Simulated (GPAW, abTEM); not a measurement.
## PtS2 monolayer: independent atoms against a DFT potential

Question: image and diffraction simulations usually add up neutral spherical atoms. How large is the error for a PtS2 monolayer, in scanning-probe images and phase-contrast images?

The sheet lies in the middle of a cell with vacuum above and below. All numbers are calculated.

**1. Relax the structure**

The density hangs on the geometry, so the atoms and the in-plane cell are relaxed first, with the symmetry held. The cutoff is set higher than for the density because stress converges slowly with plane waves.

Settings: GPAW 26.7.0, PBE, 750 eV, 8×8×1 k-points, Fermi–Dirac width 0.05 eV, BFGS to 0.02 eV/Å.

```text
cell
1.0
     3.570000000    0.000000000    0.000000000
    -1.785000000    3.091710692    0.000000000
     0.000000000   -0.000000000   11.660000000
Pt S
1 2
Direct
0.000000000 0.000000000 0.500000000
0.666666667 0.333333333 0.605488851
0.333333333 0.666666667 0.394511149
```

```console
$ OMP_NUM_THREADS=1 mpirun -n 4 gpaw python run.py > gpaw.log
```

```text
BFGS:    0      -15.706864        0.065119
BFGS:    1      -15.707036        0.046407
BFGS:    2      -15.707215        0.005639
cell  3.5737 3.5737 11.6600  90.00 90.00 120.00
volume 128.965 A^3, largest force 0.006 eV/A, largest stress 0.01 GPa
```

After 2 steps the area has changed by +0.2 % and the energy by 0.000 eV; the largest stress left is 0.01 GPa (averaged over the vacuum too). It took 36 s on 4 cores of Arm Neoverse N1 (shared host), peak memory 0.83 GiB.

Shortest distances after relaxation: Pt–S 2.403 Å, S–S 3.214 Å, Pt–Pt 3.574 Å.

**2. Density and charge transfer**

Fast electrons feel the potential of the nuclei and of all the electrons, so the PAW density is rebuilt with its core regions. Subtracting spherical free atoms from the same code cancels the cores and leaves the deformation density Δρ, the part due to bonding.

Settings: PBE, 600 eV, 9×9×1 k-points, Fermi–Dirac width 0.05 eV; primitive cell of 3 atoms.

```console
$ OMP_NUM_THREADS=1 mpirun -n 4 gpaw python run.py > gpaw.log
```

```text
|iter:   1|       0s |  -17.147004 | +0.35 |       |
|iter:   2|       1s |  -16.644210 | -1.08 | -1.06 |
|iter:   3|       2s |  -15.727937 | -0.93 | -1.13 |
...
|iter:  11|       9s |  -15.699264c| -6.68 | -5.55c|
|iter:  12|      10s |  -15.699264c| -7.20 | -6.06c|
|iter:  13|      11s |  -15.699264c| -7.58c| -6.56c|
```

```text
grid (42, 42, 140)  electrons 110.000  moved by bonding 0.780 e
deformation density beyond 0.5 A of the nuclei: max 0.298, min -0.822 e/A^3
atom        x       y       z   Voronoi charge  moment
Pt1    0.0000  0.0000  0.5000      0.228       0.00
S 2    0.6667  0.3333  0.6057     -0.114       0.00
S 3    0.3333  0.6667  0.3943     -0.114       0.00
mean inner potential of superposed free atoms 7.880 V
total magnetic moment 0.000 muB
```

Deformation density in a plane through the shortest contact of the Pt atom at the origin, in 0.01 e/Å³ (clipped at ±99); x from -1.6 to 4.0 Å, y from 2.4 down to -2.4 Å:

```text
 -1  -1  -2  -2   .   .   .  12  12 -19 -78   .   . -71  -9  14
 -1  -1  -2  -3  -2   .  -7   5   8  -5  -6   .   . -11  -2  10
 -1  -1   0   4  11  11   3   2   2   0  -5 -31 -18  -1   1   3
 -1   0   1   4   8  10   6   2   1   3   8  10   6   3   0   0
  1   2   0  -2 -28 -20  -2   1   2   1   5  13   9   2  -1  -1
  8   8  -7  -3   . -13  -8   0   9   0  -7   .  -3  -3  -2  -1
 13  11 -25 -69   .   . -67  -4  15   8   .   .  -4  -3  -2  -1
  6   7  -5  -4   .   3 -11   0  10   4  -6   .   7   1  -1  -1
  2   2   0  -6 -32 -14  -1   1   2  -1  -4   0   3   1   0   0
  1   1   3   9  10   6   2   0  -1  -2  -2  -1   0   0   0   0
  2   2   1   6  13   8   1  -1  -1  -1  -1  -1   0   0   0   0
  2   9  -1  -6   .  -3  -3  -2  -1  -1  -1   0   0   0   0   0
 -1  15   6   .   .  -4  -3  -2  -1  -1   0   0   0   0   0   0
```

Atoms in or within 0.15 Å of the plane: Pt (0.0, 0.0), Pt (2.7, 2.4), S (-0.2, -2.4), S (2.4, 0.0), S (0.2, 2.4) Å. Dots mark points within about 0.45 Å of a nucleus; large values next to them are atomic features.

S gains most (-0.11 e) and Pt loses most (+0.23 e), as electronegativity suggests. Such charges fall far short of formal ones, since overlapping free atoms already put density on their neighbours. Along the shortest contact from the Pt atom at the map's origin, Pt–S at 2.40 Å, Δρ is +0.10 e/Å³ at the midpoint and highest, +0.15, 1.44 Å from Pt (points within 0.5 Å of a nucleus left out): the build-up leans to one atom, as in a polar bond or on the flank of an anion. At the midpoints of other shortest contacts it is +0.01 (S–S, 3.21 Å) e/Å³. Point values carry grid noise of about 0.01 e/Å³. The printed inner potential is divided by a volume that includes the vacuum. The run needed 13 iterations, 18 s.

**3. The functional ladder**

The same geometry is run with other functionals, to see whether the bonding signal is larger than the spread between approximations. Free atoms are LDA for LDA and PBE otherwise; meta-GGAs and hybrids keep PBE cores. Any other changed setting is in the row's label.

| run | q(S) (e) | moved (e) | time |
| --- | --- | --- | --- |
| PBE | -0.114 | 0.780 | 18 s |
| LDA | -0.104 | 0.750 | 17 s |
| r2SCAN | -0.117 | 0.811 | 47 s |

The charge moved by bonding spans 0.750 to 0.811 e. Times are from shared hosts.

**4. Scanning probe: integrated centre of mass and ABF**

The integrated centre-of-mass signal follows the projected potential of a thin sample, so it responds to any shift of charge; annular bright field is given beside it. The probe is focused on the sheet.

Settings: abTEM 1.0.9, 60 kV, 4×2×1 cells, grid 104×90, 12 slices, atoms at rest, semi-angle 30 mrad, ABF 15–30 mrad, Gaussian source blur σ = 0.35 Å; iCOM in arbitrary units. Columns, named by their atoms per repeat: Pt (0.00, 0.00), S (1.79, 1.03), void (2.98, 3.09) Å; 'void' is a point in the widest open channel.

```
column  iCOM − void, atoms  bonded  change (%)  ABF, atoms (%)  bonded (%)
    Pt              0.0241  0.0247        +2.2           68.59       68.55
     S              0.0076  0.0074        -2.0           73.13       73.13
```

Against the void, S changes by -2.0 % and Pt by +2.2 %. The order follows the charges (means per atom -0.11 and +0.23 e): this fits screening by gained electrons and unscreening by lost ones, though Voronoi charges are only a rough guide. At these points the largest ABF change is 0.033 % of the beam. Time: 8.6 s.

**5. Phase-contrast images through focus**

Defocus sets how strongly, and with which sign, the lens passes each spatial frequency; bonding changes the potential mostly at the lowest ones. Defocus counts from the exit plane, 5.4 Å below the sheet's middle.

Settings: abTEM 1.0.9, 60 kV, 3×2×1 cells, grid 135×156, 12 slices, atoms at rest, Cs -15 μm, focal spread 40 Å, aperture 35 mrad; positive defocus is underfocus. Intensity relative to vacuum, independent atoms / with bonding. Columns, named by their atoms per repeat: Pt (0.00, 0.00), S (1.79, 1.03), void (2.98, 3.09) Å; 'void' is a point in the widest open channel.

```csv
defocus (Å),Pt,S,void
-200,1.253 / 1.256,1.036 / 1.035,0.920 / 0.920
-130,1.084 / 1.092,0.821 / 0.817,1.024 / 1.024
-50,0.949 / 0.953,0.928 / 0.926,1.003 / 1.003
130,0.826 / 0.821,0.920 / 0.922,1.025 / 1.025
200,1.203 / 1.207,0.982 / 0.980,0.949 / 0.949
```

The largest change at any listed point, and its share of that image's contrast range (maximum minus minimum): 0.003 (1 %) at -200 Å, 0.008 (3 %) at -130 Å, 0.004 (5 %) at -50 Å, 0.005 (2 %) at 130 Å, 0.004 (1 %) at 200 Å.

**6. Answer**

Putting the DFT potential in place of independent atoms changes iCOM column contrast by -2.0 to +2.2 % and phase contrast by up to 5 % of its range. The shortest bond, Pt–S, has Δρ = +0.10 e/Å³ at its midpoint, on a slope that rises towards one atom. Limits: the bonding term is static and added to Lobato atoms; no inelastic scattering.

[Outputs are excerpts: Python notices, other lines and further rows are left out; steps that failed or that the build refused (PBEsol, TPSS) are not shown.]

[Logs are printed without paths, hosts, clocks, repeated set-up lines and the standing remarks that a program may print on its own settings, such as how far it seeks lower states.]
